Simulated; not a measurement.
# Mo(100) / 4 layers V(100) / Mo(100): conductance against the set of pseudopotentials

A convergence study of Mo(100) / 4 layers V(100) / Mo(100) over the set of pseudopotentials.

Calculated with an electronic-structure code; plane-wave DFT, PBE, JTH PAW files; ballistic transport by layer matching (Landauer), zero bias, in the first sound run; inputs show where later runs differ.

Most raw output is cut from this account.

### 1. The structure

The cell holds 14 atoms: 10 Mo and 4 V. Its edges and angles: a = 3.147 Å, b = 3.147 Å, c = 21.331 Å, α = 90.0°, β = 90.0°, γ = 90.0°. It derives from Mo and V. Regions: lead, 10 atoms (10 Mo); films, 4 atoms (4 V). The structure is stacked along c, and the current runs across the ab planes.

### 2. Rung 1

This rung of a ladder sets the set of pseudopotentials to jth, with a cutoff of 1800 eV. Energies from -0.27 to 0.27 eV in steps of 0.036 eV cover the slope of the Fermi function at 300 K, so the program can form a conductance.

input.yaml reads:

```yaml
crystal:
  lattice:
    - [3.147, 0.0, 0.0]
    - [0.0, 3.147, 0.0]
    - [0.0, 0.0, 21.3305564433]
  atoms:
    - { symbol: Mo, position: [0.0, 0.0, 0.0368837073] }
    - { symbol: Mo, position: [0.5, 0.5, 0.1106511218] }
    - { symbol: Mo, position: [0.0, 0.0, 0.1844185364] }
    - { symbol: Mo, position: [0.5, 0.5, 0.258185951] }
    - { symbol: Mo, position: [0.0, 0.0, 0.3319533655] }
    - { symbol: V, position: [0.5, 0.5, 0.4016278046] }
    - { symbol: V, position: [0.0, 0.0, 0.4672092682] }
    - { symbol: V, position: [0.5, 0.5, 0.5327907318] }
    - { symbol: V, position: [0.0, 0.0, 0.5983721954] }
    - { symbol: Mo, position: [0.5, 0.5, 0.6680466345] }
    - { symbol: Mo, position: [0.0, 0.0, 0.741814049] }
    - { symbol: Mo, position: [0.5, 0.5, 0.8155814636] }
    - { symbol: Mo, position: [0.0, 0.0, 0.8893488782] }
    - { symbol: Mo, position: [0.5, 0.5, 0.9631162927] }
kpoints:
  mp_grid: { grid: [10, 10, 2] }
hamiltonian:
  xc: pbe
  pseudopotentials: { kind: paw, source: jth }
scf:
  occupations: { method: fermi_dirac, width: 0.1 }
output:
  transmission:
    leads: [[0, 1]]
    kmesh: [16, 16]
    e_range: [-0.27, 0.27]
    de: 0.036
```

Launch:

```
$ dft run input.yaml --threads 4 --pin off --max-ram 8192MiB --backend cpu --events-out ev --progress --plain --runs-dir out
```

Elapsed: 25 min, on 4 threads of Intel Xeon Platinum 8259CL at 2.50GHz (Skylake/Cascade Lake), shared host; peak memory 6.7 GiB; 1.6 h of CPU time.

This run has no spin polarisation, although V can carry a moment.

Numbers from this step:

```yaml
free_energy: -61161.2206 eV
energy_at_zero_smearing: -61161.0432 eV
fermi_energy: 19.68 eV
cell_area: 9.904 Å²
step_of_the_lead_s_potential: 4.7 meV
ballistic_conductance_of_the_lead: 1.30e15 S/m²
estimated_errors_of_the_lead_s_conductance: 0, 10.1, 0.5 % (band edges, k-mesh, distance from neutral)
lead_conductance_per_cell: 1.659 G₀
conductance_of_the_junction: 7.00e14 S/m²
junction_conductance_per_cell: 0.8953 G₀
estimated_errors_of_the_junction_s_conductance: 0, 0, 14, 1.4, 0.3 % (energy step, band edges, k-mesh, leads' steps, distance from neutral)
area_resistance_that_the_stack_adds_contact_term_taken_off_spin_by_spin: 0.6574 fΩ m²
```

Per spin. Table of transmission, zone mean by energy, zero at the Fermi level:

| energy (eV) | transmission, zone mean |
| --- | --- |
| -0.270 | 0.920 |
| -0.234 | 0.918 |
| -0.198 | 0.898 |
| -0.162 | 0.887 |
| -0.126 | 0.892 |
| -0.090 | 0.910 |
| -0.054 | 0.902 |
| -0.018 | 0.915 |
| 0.018 | 0.885 |
| 0.054 | 0.892 |
| 0.090 | 0.900 |
| 0.126 | 0.858 |
| 0.162 | 0.864 |
| 0.198 | 0.841 |
| 0.234 | 0.862 |
| 0.270 | 0.865 |

Per spin. Table of open channels, zone mean, lead by energy, zero at the Fermi level:

| energy (eV) | open channels, zone mean, lead |
| --- | --- |
| -0.270 | 1.57 |
| -0.234 | 1.57 |
| -0.198 | 1.57 |
| -0.162 | 1.63 |
| -0.126 | 1.66 |
| -0.090 | 1.66 |
| -0.054 | 1.63 |
| -0.018 | 1.65 |
| 0.018 | 1.63 |
| 0.054 | 1.71 |
| 0.090 | 1.73 |
| 0.126 | 1.66 |
| 0.162 | 1.70 |
| 0.198 | 1.82 |
| 0.234 | 1.90 |
| 0.270 | 1.99 |

Transmission over k1 and k2. At -0.0180 eV from the Fermi level (the log's summary may quote the solved energy on the other side of it).

Ten even steps from '_' (0.00) to '@' (3.10):
```
==--::______**%%**%%**______::--
--::::________@@@@@@________::::
______________******____________
____________----------__________
**________--------------________
****____------------------____**
@@%%@@**--------==--------**@@%%
****@@**------==++==------**@@**
@@%%@@**--------==--------**@@%%
****____------------------____**
**________--------------________
____________----------__________
______________******____________
--::::________@@@@@@________::::
==--::______**%%**%%**______::--
====--____****@@**@@****____--==
```
Columns: k1 (b1) from -0.5 to 0.438; rows upwards: k2 (b2) from -0.5 to 0.438.

The lead's potential steps by 4.7 meV from period to period, small in itself. The program estimates the junction's conductance to 14 % from the k-mesh, 0.3 % from the leads' distance from neutral and 1.4 % from their steps.

By hand: 1/G − 1/G_lead = 1/0.7005 − 1/1.298 = 0.657 fΩ m² with G in 10¹⁵ S/m².

### 3. Rung 2, cutoff 1142.88 eV

This rung of a ladder sets the set of pseudopotentials to nc-default, with a cutoff of 1142.88 eV.

This step: plane-wave DFT, PBE, norm-conserving files; ballistic transport by layer matching (Landauer), zero bias.

Changes to input.yaml since step 2:

```diff
@@ -24,3 +24,3 @@
   xc: pbe
-  pseudopotentials: { kind: paw, source: jth }
+  pseudopotentials: { kind: nc }
 scf:
```

It took 9 min on 4 threads; peak memory 3.7 GiB.

This step gave:

* free energy: -27477.2382 eV
* energy at zero smearing: -27477.0612 eV
* Fermi energy: 20.00 eV
* step of the lead's potential: 4 meV
* estimated errors of the lead's conductance: 0, 10.2, 0.5 % (band edges, k-mesh, distance from neutral)
* lead conductance per cell: 1.663 G₀
* junction conductance per cell: 0.8941 G₀
* estimated errors of the junction's conductance: 0.1, 0, 14, 1.2, 0.3 % (energy step, band edges, k-mesh, leads' steps, distance from neutral)
* area resistance that the stack adds (contact term taken off, spin by spin): 0.6610 fΩ m²

Per spin. Table of transmission, zone mean by energy, zero at the Fermi level:

| energy (eV) | transmission, zone mean |
| --- | --- |
| -0.270 | 0.918 |
| -0.234 | 0.917 |
| -0.198 | 0.896 |
| -0.162 | 0.886 |
| -0.126 | 0.928 |
| -0.090 | 0.905 |
| -0.054 | 0.900 |
| -0.018 | 0.914 |
| 0.018 | 0.882 |
| 0.054 | 0.890 |
| 0.090 | 0.905 |
| 0.126 | 0.880 |
| 0.162 | 0.867 |
| 0.198 | 0.835 |
| 0.234 | 0.872 |
| 0.270 | 0.865 |

The conductance of the junction is 7.0e14 S/m², 0.14 % under the 7.0e14 S/m² of the last finished run, within the error estimates, leads' steps apart, of 14 and 14 %.

### 4. Rung 3, cutoff 1142.88 eV

This rung of a ladder sets the set of pseudopotentials to nc-standard, with a cutoff of 1142.88 eV.

This step: plane-wave DFT, PBE, norm-conserving files (standard); ballistic transport by layer matching (Landauer), zero bias.

Changes to input.yaml since step 3:

```diff
@@ -24,3 +24,3 @@
   xc: pbe
-  pseudopotentials: { kind: nc }
+  pseudopotentials: { kind: nc, accuracy: standard }
 scf:
```

It took 8.7 min on 4 threads; peak memory 3.5 GiB; 31 min of CPU time.

Numbers from this step:

```
free energy                                                                : -27157.9955 eV
energy at zero smearing                                                    : -27157.8187 eV
step of the lead's potential                                               : 3.8 meV
estimated errors of the lead's conductance                                 : 0, 10.1, 0.5 % (band edges, k-mesh, distance from neutral)
lead conductance per cell                                                  : 1.661 G₀
conductance of the junction                                                : 6.99e14 S/m²
junction conductance per cell                                              : 0.8935 G₀
estimated errors of the junction's conductance                             : 0, 0, 14, 1.1, 0.3 % (energy step, band edges, k-mesh, leads' steps, distance from neutral)
area resistance that the stack adds (contact term taken off, spin by spin) : 0.6612 fΩ m²
```

The conductance of the junction is 7.0e14 S/m², 0.066 % under the 7.0e14 S/m² of the last finished run, within the error estimates, leads' steps apart, of 14 and 14 %.

### 5. Rung 4, cutoff 840 eV

This rung of a ladder sets the set of pseudopotentials to dft, with a cutoff of 840 eV.

This step: plane-wave DFT, PBE, PAW files; ballistic transport by layer matching (Landauer), zero bias.

Changes to input.yaml since step 4:

```diff
@@ -24,3 +24,3 @@
   xc: pbe
-  pseudopotentials: { kind: nc, accuracy: standard }
+  pseudopotentials: { kind: paw, source: dft }
 scf:
```

It took 4.9 min on 4 threads; peak memory 3 GiB.

This step gave:

```
free energy                                                                : -61218.8094 eV
energy at zero smearing                                                    : -61218.6323 eV
Fermi energy                                                               : 19.79 eV
step of the lead's potential                                               : 4.6 meV
estimated errors of the lead's conductance                                 : 0, 10.2, 0.5 % (band edges, k-mesh, distance from neutral)
lead conductance per cell                                                  : 1.663 G₀
conductance of the junction                                                : 7.00e14 S/m²
junction conductance per cell                                              : 0.8953 G₀
estimated errors of the junction's conductance                             : 0, 0, 14, 1.4, 0.2 % (energy step, band edges, k-mesh, leads' steps, distance from neutral)
area resistance that the stack adds (contact term taken off, spin by spin) : 0.6589 fΩ m²
```

The conductance of the junction is 7.0e14 S/m², 0.20 % over the 7.0e14 S/m² of the last finished run, within the error estimates, leads' steps apart, of 14 and 14 %.

### 6. The ladder

Times are for 4 threads of Intel Xeon Platinum 8259CL at 2.50GHz (Skylake/Cascade Lake), shared host. Results by setting:

| no. | rung | conductance of the junction (S/m²) | area resistance that the stack adds (contact term taken off, spin by spin) (fΩ m²) | time | memory (GiB) |
| --- | --- | --- | --- | --- | --- |
| 1 | jth | 7.00e14 | 0.6574 | 25 min | 6.7 |
| 2 | nc-default | 7.00e14 | 0.6610 | 9 min | 3.7 |
| 3 | nc-standard | 6.99e14 | 0.6612 | 8.7 min | 3.5 |
| 4 | dft | 7.00e14 | 0.6589 | 4.9 min | 3.0 |

The runs together. Table of transmission, zone mean by energy, zero at the Fermi level:

| energy (eV) | jth | nc-default | nc-standard | dft |
| --- | --- | --- | --- | --- |
| -0.270 | 0.920 | 0.918 | 0.918 | 0.920 |
| -0.234 | 0.918 | 0.917 | 0.916 | 0.919 |
| -0.198 | 0.898 | 0.896 | 0.896 | 0.897 |
| -0.162 | 0.887 | 0.886 | 0.884 | 0.888 |
| -0.126 | 0.892 | 0.928 | 0.891 | 0.923 |
| -0.090 | 0.910 | 0.905 | 0.906 | 0.908 |
| -0.054 | 0.902 | 0.900 | 0.900 | 0.901 |
| -0.018 | 0.915 | 0.914 | 0.913 | 0.915 |
| 0.018 | 0.885 | 0.882 | 0.882 | 0.884 |
| 0.054 | 0.892 | 0.890 | 0.890 | 0.892 |
| 0.090 | 0.900 | 0.905 | 0.900 | 0.906 |
| 0.126 | 0.858 | 0.880 | 0.856 | 0.886 |
| 0.162 | 0.864 | 0.867 | 0.861 | 0.870 |
| 0.198 | 0.841 | 0.835 | 0.835 | 0.837 |
| 0.234 | 0.862 | 0.872 | 0.873 | 0.866 |
| 0.270 | 0.865 | 0.865 | 0.864 | 0.866 |

### 7. Summary of results

```
conductance, set of pseudopotentials jth         : 0.7005×10¹⁵ S/m²
conductance, set of pseudopotentials nc-default  : 0.6995×10¹⁵ S/m²
conductance, set of pseudopotentials nc-standard : 0.6990×10¹⁵ S/m²
conductance, set of pseudopotentials dft      : 0.7004×10¹⁵ S/m²
```

**Reading.** Over the ladder the conductance spans 0.20 %. The choices span 0.20 % in the conductance and a factor of 5.2 in time; none of them is the reference. The program's error estimate for the conductance, leads' steps apart, is near 14 %. V(100) is stretched by 4.0 % in plane to fit Mo(100), at its own atomic volume.

[Logs are printed without paths, hosts, clocks, repeated set-up lines and the standing remarks that a program may print on its own settings, such as how far it seeks lower states.]

[Hosts, paths, dates, database ids (printed as entryN), source tags and the programs' standing remarks are cut or masked in the printed files.]
